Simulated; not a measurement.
Te2W (2H monolayer), computed twice by G0W0.

The cell holds 3 atoms: 1 W and 2 Te. Its edges and angles: a = 3.450 Å, b = 3.450 Å, c = 30.500 Å, α = 90.0°, β = 90.0°, γ = 120.0°. Vacuum lies along c.

```
W Te
1.0
     3.45023    0.00000    0.00000
    -1.72511    2.98799    0.00000
     0.00000    0.00000   30.50000
W Te
1 2
Direct
  0.33333 0.66667 0.50000
  0.66667 0.33333 0.55978
  0.66667 0.33333 0.44022
```

The structure was relaxed with PBEsol-D3(BJ). The runs that relaxed it are not among those shown. Spin-orbit coupling is left out unless a run names it. PAW set soft_2, made with PBE.

The first (start PBEsol, 9×9×1 mesh, 418 empty bands, screening to 70 eV; 1 × NVIDIA H100 80GB HBM3 (shared by 6 runs) with 3 threads of AMD EPYC 7R13 (Zen 3), shared host) gave, on its mesh: starting gap 1.36 eV, G0W0 gap 1.90 eV, mean of 1 + 4πα/V (set by the cell height) 3.68, 76 s.

The second gave: starting gap 1.36 eV, G0W0 gap 1.88 eV, mean of 1 + 4πα/V (set by the cell height) 3.72, 35 s.

Question: What was changed in the input? Choose among start, files, mesh, bands and cutoff, frequency model or another key.

Changed: empty bands from 418 to 167 and screening cutoff (eV) from 70.0 to 38. The starting gap stayed, which rules out the functional and points to the GW step. Other changes could give like numbers; this is the one that was made.

Limits: not at the basis limit; coarse mesh for a sheet; no spin-orbit coupling.

[Paths, hosts, dates, memory and timing lines, banners, echoed tables and standing remarks are left out of the program output.]

[Logs are printed without paths, hosts, clocks, repeated set-up lines and the standing remarks that a program may print on its own settings, such as how far it seeks lower states.]

[Runs of the session that timed out or met a known fault of the program may be left out.]

[Cells called generated may have been cut or substituted from an entry of the Crystallography Open Database or the Materials Project.]

[Hosts, paths, dates, database ids (printed as entryN), source tags and the programs' standing remarks are cut or masked in the printed files.]
